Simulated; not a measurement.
## KCaF3 (model cell, started as cubic perovskite with Ca in the octahedra): the cell at rest

Aim: bring KCaF3 (model cell, started as cubic perovskite with Ca in the octahedra) to small forces and stress, as phonons need.

Program: an electronic-structure code. Level of theory: DFT LDA, scalar-relativistic, plane waves, PAW. Results are calculated unless marked as measured.

The structure was built from a prototype and need not be the compound's stable phase.

## Step 1: The structure

It takes space group Pm-3m (No. 221, cubic). Conventional cell: a = 4.567 Å, b = 4.567 Å, c = 4.567 Å, α = 90.00°, β = 90.00°, γ = 90.00°. K has 12 F at 3.23 Å nearest. Ca has 6 F at 2.28 Å nearest. Nearest to F lie 2 Ca at 2.28 Å and 4 K at 3.23 Å. Farther neighbours and most contacts between anions are not listed.

Structure file:

```cif
data_structure
_symmetry_space_group_name_H-M 'Pm-3m'
_symmetry_Int_Tables_number 221
_cell_length_a 4.5668
_cell_length_b 4.5668
_cell_length_c 4.5668
_cell_angle_alpha 90.000
_cell_angle_beta 90.000
_cell_angle_gamma 90.000
_cell_volume 95.24
loop_
_atom_site_label
_atom_site_type_symbol
_atom_site_symmetry_multiplicity
_atom_site_Wyckoff_symbol
_atom_site_fract_x
_atom_site_fract_y
_atom_site_fract_z
_atom_site_occupancy
K1 K 1 a 0.00000 0.00000 0.00000 1
Ca1 Ca 1 b 0.50000 0.50000 0.50000 1
F1 F 3 c 0.50000 0.50000 0.00000 1
```

## Step 2: Probe on a coarse mesh

A quick single point on a coarse mesh tells whether the cell has a gap and how far it is from rest, which sets the k mesh and smearing that follow.

input.yaml

```yaml
crystal:
  lattice:
    - [4.5668, 0.0, 0.0]
    - [0.0, 4.5668, 0.0]
    - [0.0, 0.0, 4.5668]
  atoms:
    - { symbol: K, position: [0.0, 0.0, 0.0] }
    - { symbol: Ca, position: [0.5, 0.5, 0.5] }
    - { symbol: F, position: [0.5, 0.5, 0.0] }
    - { symbol: F, position: [0.5, 0.0, 0.5] }
    - { symbol: F, position: [0.0, 0.5, 0.5] }
kpoints:
  mp_grid: { grid: [4, 4, 4] }
hamiltonian:
  xc: lda
scf:
  occupations: { method: gaussian, width: 0.1 }
output:
  forces: true
  stress: true
  eigenvalues: true
```

Launch:

```bash
$ dft run input.yaml --threads 4 --pin off --max-ram 14336MiB --backend cpu --events-out ev --progress --plain --runs-dir out
```

Numbers of over 12 decimals in the logs are rounded to 6 here.

Output:

```text
Engine: dft, aarch64-unknown-linux-gnu
Pseudopotentials: kind: paw
Pseudopotential: K, paw, valence charge 9, recommended cutoff 420 eV (normal), K.paw
Pseudopotential: Ca, paw, valence charge 10, recommended cutoff 420 eV (normal), Ca.paw
Pseudopotential: F, paw, valence charge 7, recommended cutoff 420 eV (normal), F.paw
Functional definition: SPW92
  exchange = slater_x
  correlation = pw_c
[...]
k-point 0: bands = [... 16 lower, 0.0053, 0.1603, 0.1603, 0.1603, 5.9331, 8.8635, 8.8635, 8.8635, ... 1 higher]
  k-point 1: bands = [... 16 lower, -0.0850, -0.0523, 0.1214, 0.1214, 6.6548, 9.0110, 9.1766, 9.1766, ... 1 higher]
  k-point 2: bands = [... 16 lower, -0.2211, -0.1084, 0.0978, 0.0978, 7.9914, 8.5064, 9.1887, 9.5536, ... 1 higher]
  k-point 9: bands = [... 16 lower, -0.8387, 0.3594, 0.3594, 0.3594, 9.6588, 9.6588, 9.6588, 9.8501, ... 1 higher]
[key lines of the parts left out:]
SCF converged after 6 iterations
Free energy (F): -5658.751018 eV
Fermi energy:    3.147376 eV
P = ⅓ Tr σ = -7.0728 GPa (-70.728 kbar)
```

The job ended after 1 s (4 threads of Arm Neoverse V1, shared host; peak memory 0.32 GiB; 2.1 s of CPU time).

A gap read on the k-mesh alone can miss the band edges.

Numbers from this step:

```yaml
pressure: -7.073 GPa
gap_on_the_k_mesh: 5.574 eV
volume_per_atom: 19.05 Å³
direct_gap_on_mesh: 5.773 eV
```

The coarse mesh shows a gap of 5.57 eV and a pressure of -7.1 GPa.

## Step 3: Relaxation, k-mesh 4×4×4

The cell and atoms are relaxed, since residual forces and stress would shift the frequencies.

Changes to input.yaml since step 2:

```diff
@@ -16,3 +16,3 @@
 scf:
-  occupations: { method: gaussian, width: 0.1 }
+  occupations: { method: gaussian, width: 0.02 }
 output:
@@ -21 +21,6 @@
   eigenvalues: true
+relax:
+  adjacent_minimum: "off"
+  f_tol: 0.005
+  max_steps: 80
+  cell: { stress_tol: 0.05 }
```

Output:

```text
[...]
Crystal: 5 atoms, lattice volume = 95.244 Å³
Basis set: ecut = 420 eV, 1863 PW (Γ)
Bands: 25, of which v1, the nominal top of the filled ones, is band 20 counted from 1 (19 counted from 0)
Symmetry: 48 space group operations
[...]
k-points: 10 of 64
[...]
SCF iter   1: F=—  HF=-5658.800420 eV  |F-HF|=—  |Δ(HF+E_count)|=         —  Δρ=1.59e-2  dr2=1.81e-1  ethr=1.77e-3  ⟨swp⟩=9.2  Hψ=1406  notcnv=0
[...]
SCF iter   6: F=-5658.751018 eV  HF=-5658.751018 eV  |F-HF|=8.52e-9  |Δ(HF+E_count)|=   9.38e-7  Δρ=2.74e-6  dr2=1.19e-8  ethr=2.50e-10  ⟨swp⟩=8.3  Hψ=1028  notcnv=0
SCF 1 converged in 6 iterations: F = -5658.751018 eV  dr2 = 1.19e-8
[...]
relax step   1: F+E_penalty+E_count = -5658.75101808 eV  Δ(F+E_penalty+E_count) = +0.000e0 eV  max|allowed force component| = 3.405e-29 eV/Å  Δτ_max = 0.0000 Å  P = -7.073 GPa  Ω = 95.244 Å³  (6 SCF iters, dr2 threshold 1.00e-7 eV, accepted)
Crystal: 5 atoms, lattice volume = 83.346 Å³
Basis set: ecut = 420 eV, 1647 PW (Γ)
[...]
iter 1 solved again at ethr=3.72e-4 eV; its pass at ethr=3.10e-3 eV (dr2=1.49e-1 eV) is discarded
[...]
SCF iter   6: F=-5659.131162 eV  HF=-5659.131162 eV  |F-HF|=5.62e-9  |Δ(HF+E_count)|=   1.26e-6  Δρ=1.93e-5  dr2=3.11e-7  ethr=1.25e-9  ⟨swp⟩=4.7  Hψ=1201  notcnv=0
SCF 2 converged in 6 iterations: F = -5659.131162 eV  dr2 = 3.11e-7
relax step   2: F+E_penalty+E_count = -5659.13116181 eV  Δ(F+E_penalty+E_count) = -3.801e-1 eV  max|allowed force component| = 1.636e-29 eV/Å  Δτ_max = 0.0000 Å  P = -1.375 GPa  Ω = 83.346 Å³  energy of the carried Pulay correction = +4.262e-2 eV  (6 SCF iters, dr2 threshold 5.00e-7 eV, accepted)
Crystal: 5 atoms, lattice volume = 80.910 Å³
Basis set: ecut = 420 eV, 1575 PW (Γ)
[...]
SCF iter   6: F=-5659.148442 eV  HF=-5659.148442 eV  |F-HF|=3.64e-12  |Δ(HF+E_count)|=   4.72e-8  Δρ=4.60e-6  dr2=1.57e-8  ethr=1.25e-9  ⟨swp⟩=5.5  Hψ=993  notcnv=0
SCF 3 converged in 6 iterations: F = -5659.148442 eV  dr2 = 1.57e-8
relax step   3: F+E_penalty+E_count = -5659.14844191 eV  Δ(F+E_penalty+E_count) = -1.728e-2 eV  max|allowed force component| = 3.734e-29 eV/Å  Δτ_max = 0.0000 Å  P = +0.390 GPa  Ω = 80.910 Å³  energy of the carried Pulay correction = +5.206e-2 eV  (6 SCF iters, dr2 threshold 5.00e-7 eV, accepted)
[...]
relax step   4: F+E_penalty+E_count = -5659.14699327 eV  Δ(F+E_penalty+E_count) = +1.449e-3 eV  max|allowed force component| = 6.442e-30 eV/Å  Δτ_max = 0.0000 Å  P = -0.015 GPa  Ω = 81.436 Å³  energy of the carried Pulay correction = +4.999e-2 eV  (5 SCF iters, dr2 threshold 3.81e-7 eV, accepted)
[...]
relax step   5: F+E_penalty+E_count = -5659.12509330 eV  Δ(F+E_penalty+E_count) = +2.190e-2 eV  max|allowed force component| = 8.585e-30 eV/Å  Δτ_max = 0.0000 Å  P = -0.591 GPa  Ω = 81.436 Å³  stress off target by 5.91e-1 GPa  SCF on the basis re-selected at this cell (its energy is not comparable with the rows above)  (6 SCF iters)
[...]
relax step   6: F+E_penalty+E_count = -5659.12937177 eV  Δ(F+E_penalty+E_count) = -4.278e-3 eV  max|allowed force component| = 1.011e-29 eV/Å  Δτ_max = 0.0000 Å  P = +0.023 GPa  Ω = 80.684 Å³  energy of the carried Pulay correction = +2.935e-3 eV  (5 SCF iters, dr2 threshold 5.00e-7 eV, accepted)
[...]
SCF iter   6: F=-5659.127155 eV  HF=-5659.127155 eV  |F-HF|=0.00e0  |Δ(HF+E_count)|=  9.09e-12  Δρ=4.64e-8  dr2=1.12e-12  ethr=1.00e-12  ⟨swp⟩=3.9  Hψ=728  notcnv=0
SCF 7 converged in 6 iterations: F = -5659.127155 eV  dr2 = 1.12e-12
relax step   7: F+E_penalty+E_count = -5659.12715482 eV  Δ(F+E_penalty+E_count) = +2.217e-3 eV  max|allowed force component| = 1.943e-29 eV/Å  Δτ_max = 0.0000 Å  P = -0.023 GPa  Ω = 80.684 Å³  stress off target by 2.26e-2 GPa  SCF on the basis re-selected at this cell (its energy is not comparable with the rows above)  (6 SCF iters)
[...]
SCF converged after 6 iterations
Free energy (F): -5659.127155 eV
[...]
Internal energy: -5659.127155 eV  (E = F + TS)
E sigma→0 (E₀):  -5659.127155 eV
Fermi energy:    4.697034 eV
[...]
--- Stress (GPa, compression-positive) ---
       -0.022590       0.000000       0.000000
        0.000000      -0.022590       0.000000
        0.000000       0.000000      -0.022590
  P = ⅓ Tr σ = -0.0226 GPa (-0.226 kbar)
--- Band table (eV; the first three rows and the last of 10) ---
  k-point 0: bands = [... 16 lower, 1.0802, 1.4390, 1.4390, 1.4390, 7.8516, 10.5945, 10.5945, 10.5945, ... 1 higher]
  k-point 1: bands = [... 16 lower, 0.9671, 0.9959, 1.3979, 1.3979, 8.6713, 10.8020, 11.0015, 11.0500, ... 1 higher]
  k-point 2: bands = [... 16 lower, 0.7947, 0.9149, 1.3691, 1.3691, 10.0104, 10.7935, 11.0720, 11.5961, ... 1 higher]
  k-point 9: bands = [... 16 lower, 0.0503, 1.5424, 1.5424, 1.5424, 11.4366, 11.4366, 11.4366, 12.1410, ... 1 higher]
--- Relaxed structure (5 steps of the walk, 5 accepted, 2 SCFs on fresh bases) ---
  F+E_penalty+E_count = -5659.12715482 eV   max|allowed force component| = 1.943e-29 eV/Å   (the final SCF, on the basis selected at the relaxed cell)
  cell:  # Å, volume = 80.6844 Å³
    - [4.321123, 0, 0]
    - [0, 4.321123, 0]
    - [0, 0, 4.321123]
  atoms:
    - { symbol: K, position: [0, 0, 0] }
    - { symbol: Ca, position: [0.5, 0.5, 0.5] }
    - { symbol: F, position: [0.5, 0.5, 0] }
    - { symbol: F, position: [0.5, 0, 0.5] }
    - { symbol: F, position: [0, 0.5, 0.5] }
```

Run time: 3.3 s. Hardware: 4 threads; peak memory 0.36 GiB.

The steps of the relaxation:

```tsv
step	energy less that of the first step (eV)	largest force component (eV/Å)	pressure (GPa)	volume (Å³)
1	0.0000	0.0000	-7.07	95.24
2	-0.3801	0.0000	-1.38	83.35
3	-0.3974	0.0000	0.39	80.91
4	-0.3960	0.0000	-0.01	81.44
5*	-0.3741	0.0000	-0.59	81.44
6	-0.3784	0.0000	0.02	80.68
7*	-0.3761	0.0000	-0.02	80.68
```

Relaxation steps marked * repeat the geometry before them on a plane-wave basis chosen anew for their cell, so energy and pressure can jump there.

Forces are held to the 48 operations that the run works with; a distortion that breaks them can't arise in this run.

```tsv
conventional cell, symmetrised	before	after	change
a (Å)	4.567	4.321	-5.4 %
b (Å)	4.567	4.321	-5.4 %
c (Å)	4.567	4.321	-5.4 %
volume (Å³/atom)	19.05	16.14	-15.3 %
```

The relaxed structure:

```xyz
5
Lattice="4.3211 0.0000 0.0000 0.0000 4.3211 0.0000 0.0000 0.0000 4.3211" Properties=species:S:1:pos:R:3 pbc="T T T"
K     0.0000    0.0000    0.0000
Ca    2.1606    2.1606    2.1606
F     2.1606    2.1606    0.0000
F     2.1606    0.0000    2.1606
F     0.0000    2.1606    2.1606
```

Numbers from this step:

| Item | Value |
| --- | --- |
| pressure | -0.02259 GPa |
| gap on the k-mesh | 6.309 eV |
| volume per atom | 16.14 Å³ |
| direct gap on mesh | 6.413 eV |

In this step the volume went from 19.05 to 16.14 Å³/atom.

## Step 4: Relaxation, k-mesh 6×6×6

The relaxation is repeated from its end, on the mesh and smearing that suit the cell and gap now reached.

input.yaml, the sections that differ from step 3:

```yaml
crystal:
  lattice:
    - [4.3211225532, 0.0, 0.0]
    - [0.0, 4.3211225532, 0.0]
    - [0.0, 0.0, 4.3211225532]
  atoms:
    - { symbol: K, position: [0.0, 0.0, 0.0] }
    - { symbol: Ca, position: [0.5, 0.5, 0.5] }
    - { symbol: F, position: [0.5, 0.5, 0.0] }
    - { symbol: F, position: [0.5, 0.0, 0.5] }
    - { symbol: F, position: [0.0, 0.5, 0.5] }
kpoints:
  mp_grid: { grid: [6, 6, 6] }
output:
  forces: true
  stress: true
  eigenvalues: true
  write_density: true
  write_potential: true
  elf: true
  volumetric_format: npy
# hamiltonian, scf, relax: as in step 3
```

Output:

```text
[...]
Crystal: 5 atoms, lattice volume = 80.684 Å³
Basis set: ecut = 420 eV, 1575 PW (Γ)
Bands: 25, of which v1, the nominal top of the filled ones, is band 20 counted from 1 (19 counted from 0)
[... 1 set-up line as in the run before ...]
[...]
k-points: 20 of 216
[...]
cell:  # Å, volume = 80.6844 Å³
    - [4.3211225532, 0.0, 0.0]
    - [0.0, 4.3211225532, 0.0]
    - [0.0, 0.0, 4.3211225532]
  atoms:
    - { symbol: K, position: [0.0, 0.0, 0.0] }
    - { symbol: Ca, position: [0.500000, 0.500000, 0.500000] }
    - { symbol: F, position: [0.500000, 0.500000, 0.0] }
    - { symbol: F, position: [0.500000, 0.0, 0.500000] }
    - { symbol: F, position: [0.0, 0.500000, 0.500000] }
[key lines of the parts left out:]
SCF converged after 4 iterations
Free energy (F): -5659.127109 eV
Fermi energy:    4.696934 eV
P = ⅓ Tr σ = -0.0247 GPa (-0.247 kbar)
```

The job ended after 2.1 s (4 threads; peak memory 0.36 GiB; 5.8 s of CPU time).

Little changed from the start: no atom moved by 0.005 Å and no cell edge by 0.1 %.

This step gave:

```yaml
pressure: -0.02474 GPa
```

Electrostatic potential energy in the ac plane at fractional y = 0.500, with atoms of Ca and F within 0.2 Å of it. With pseudopotentials it is smooth inside the atoms' cores, unlike the true potential.

Values in eV, 14 rows by 14 columns, each cell a mean:
```
  9   9   9  10   9 -13 -34 -39 -29  -1   9  10   9   9
  9   9   9   9   9   2 -14 -20  -9   7   9   9   9   9
 10  10   9   9   8   6   5   4   5   7   8   9   9  10
  9   9   9   8   5   1  -2  -4  -1   3   6   8   9   9
 -6   2   8   6   1 -10 -21 -25 -18  -5   3   7   7  -1
-34 -24   0   4  -6 -27 -45 -49 -41 -18  -1   5  -9 -29
-41 -35  -8   2 -10 -36 -50 -50 -49 -25  -4   4 -20 -39
-39 -29  -3   3  -7 -32 -48 -50 -45 -21  -2   5 -14 -34
-19  -8   6   5  -1 -17 -32 -36 -27 -10   1   6   2 -13
  8   9   9   7   4  -1  -7 -10  -6   1   5   8   9   9
 10  10   9   8   7   5   3   2   4   6   8   9   9  10
  9   9   9   9   9   6  -3  -8   0   8   9   9   9   9
  9   9   9  10   9  -8 -29 -35 -24   2   9  10   9   9
  9   9   9  10   8 -19 -39 -41 -34  -6   9  10   9   9
```
Columns run along a (4.3 Å; values clipped at the 3rd and 97th percentile), rows up along c (4.3 Å). Atoms in or near the plane, at fractional coordinates: Ca at (0.50, 0.50), F at (0.50, 0.00), F at (0.00, 0.50).

Valence density in the ac plane at fractional y = 0.500, with atoms of Ca and F within 0.2 Å of it. It is the smooth field of the valence electrons, not physical close to the nuclei.

Ten even steps from '_' (0 e/Å³) to '@' (12 e/Å³), each cell a mean:
```
__________..++##--__________
____________..::..__________
____________________________
____________________________
..__________......__________
++--______..--==::..____..--
@@++..____::==++==..____::##
##--______::====--..____..++
::..______..::::..________..
____________________________
____________________________
______________..____________
__________..--++--__________
__________::##@@++..________
```
Columns run along a (4.3 Å), rows up along c (4.3 Å). Atoms in or near the plane, at fractional coordinates: Ca at (0.50, 0.50), F at (0.50, 0.00), F at (0.00, 0.50).

ELF in the ac plane at fractional y = 0.500, with atoms of Ca and F within 0.2 Å of it. It is the smooth field of the valence electrons, not physical close to the nuclei.

Values, 14 rows by 14 columns, each cell a mean:
```
0.00 0.01 0.06 0.30 0.64 0.80 0.74 0.66 0.77 0.77 0.53 0.19 0.03 0.01
0.03 0.02 0.03 0.15 0.46 0.71 0.78 0.79 0.77 0.64 0.34 0.08 0.02 0.03
0.23 0.15 0.05 0.04 0.12 0.27 0.36 0.39 0.34 0.22 0.08 0.03 0.08 0.19
0.57 0.49 0.23 0.05 0.04 0.14 0.23 0.26 0.20 0.09 0.03 0.08 0.34 0.53
0.78 0.74 0.50 0.12 0.16 0.56 0.74 0.77 0.70 0.41 0.09 0.22 0.64 0.77
0.72 0.79 0.67 0.19 0.36 0.81 0.84 0.82 0.84 0.70 0.20 0.34 0.77 0.77
0.50 0.72 0.72 0.23 0.45 0.83 0.80 0.75 0.82 0.77 0.26 0.39 0.79 0.66
0.65 0.77 0.70 0.21 0.40 0.83 0.83 0.80 0.84 0.74 0.23 0.36 0.78 0.74
0.79 0.78 0.58 0.15 0.24 0.71 0.83 0.83 0.81 0.56 0.14 0.27 0.71 0.80
0.68 0.60 0.33 0.07 0.06 0.24 0.40 0.45 0.36 0.16 0.04 0.12 0.46 0.64
0.35 0.26 0.09 0.03 0.07 0.15 0.21 0.23 0.19 0.12 0.05 0.04 0.15 0.30
0.08 0.04 0.02 0.09 0.33 0.58 0.70 0.72 0.67 0.50 0.23 0.05 0.03 0.06
0.01 0.01 0.04 0.26 0.60 0.78 0.77 0.72 0.79 0.74 0.49 0.15 0.02 0.01
0.00 0.01 0.08 0.35 0.68 0.79 0.65 0.50 0.72 0.78 0.57 0.23 0.03 0.00
```
Columns run along a (4.3 Å), rows up along c (4.3 Å). Atoms in or near the plane, at fractional coordinates: Ca at (0.50, 0.50), F at (0.50, 0.00), F at (0.00, 0.50).

In this step the volume went from 16.14 to 16.14 Å³/atom.

## Step 5: Relaxing to small forces for the phonons

Phonons need a cell at rest on their own settings, so the relaxation is repeated with tight tolerances on forces and stress on the k mesh and occupations of the first response run.

input.yaml, the sections that differ from step 4:

```yaml
kpoints:
  mp_grid: { grid: [8, 8, 8] }
scf:
  occupations: { method: fixed }
output:
  forces: true
  stress: true
  eigenvalues: true
relax:
  adjacent_minimum: "off"
  f_tol: 0.001
  max_steps: 60
  cell: { stress_tol: 0.01 }
# crystal, hamiltonian: as in step 4
```

Output:

```text
[...]
Crystal: 5 atoms, lattice volume = 80.684 Å³
Basis set: ecut = 420 eV, 1575 PW (Γ)
Bands: 25, of which v1, the nominal top of the filled ones, is band 20 counted from 1 (19 counted from 0)
[... 1 set-up line as in the run before ...]
[...]
k-points: 35 of 512
[...]
--- Relaxed structure (2 steps of the walk, 2 accepted, 1 SCFs on fresh bases) ---
[...]
cell:  # Å, volume = 80.6614 Å³
    - [4.320711, 0.0, 0]
    - [0.0, 4.320711, 0]
    - [0, 0, 4.320711]
  atoms:
    - { symbol: K, position: [0, 0, 0] }
    - { symbol: Ca, position: [0.5, 0.5, 0.5] }
    - { symbol: F, position: [0.5, 0.5, 0] }
    - { symbol: F, position: [0.5, 0, 0.5] }
    - { symbol: F, position: [0, 0.5, 0.5] }
[key lines of the parts left out:]
SCF converged after 5 iterations
Free energy (F): -5659.127314 eV
Fermi energy:    1.544480 eV
P = ⅓ Tr σ = -0.0062 GPa (-0.062 kbar)
```

The job ended after 3 s (4 threads; peak memory 0.39 GiB).

Little changed from the start: no atom moved by 0.005 Å and no cell edge by 0.1 %.

This step gave:

```yaml
pressure: -0.006237 GPa
gap_on_the_k_mesh: 6.311 eV
volume_per_atom: 16.13 Å³
direct_gap_on_mesh: 6.414 eV
```

The forces vanish by symmetry and the pressure is -0.006 GPa, within the tolerances set. The cell now holds 16.13 Å³/atom.

## Step 6: Results

```yaml
space_group_after_relaxation_within_0p01_a: Pm-3m
lattice_constant_a: 4.321 Å
lattice_constant_b: 4.321 Å
lattice_constant_c: 4.321 Å
volume_per_atom: 16.1 Å³
gap_on_the_k_mesh: 6.31 eV
```

In words: The forces vanish by symmetry and the pressure is -0.006 GPa, within the tolerances set. The cell now holds 16.13 Å³/atom. The relaxation keeps the symmetry of its start, so it says nothing on stability against lower symmetry. The starting cell was built on a prototype and not taken from a measurement, so the phase need not exist.

[Logs are printed without paths, hosts, clocks, repeated set-up lines and the standing remarks that a program may print on its own settings, such as how far it seeks lower states.]

[Hosts, paths, dates, database ids (printed as entryN), source tags and the programs' standing remarks are cut or masked in the printed files.]
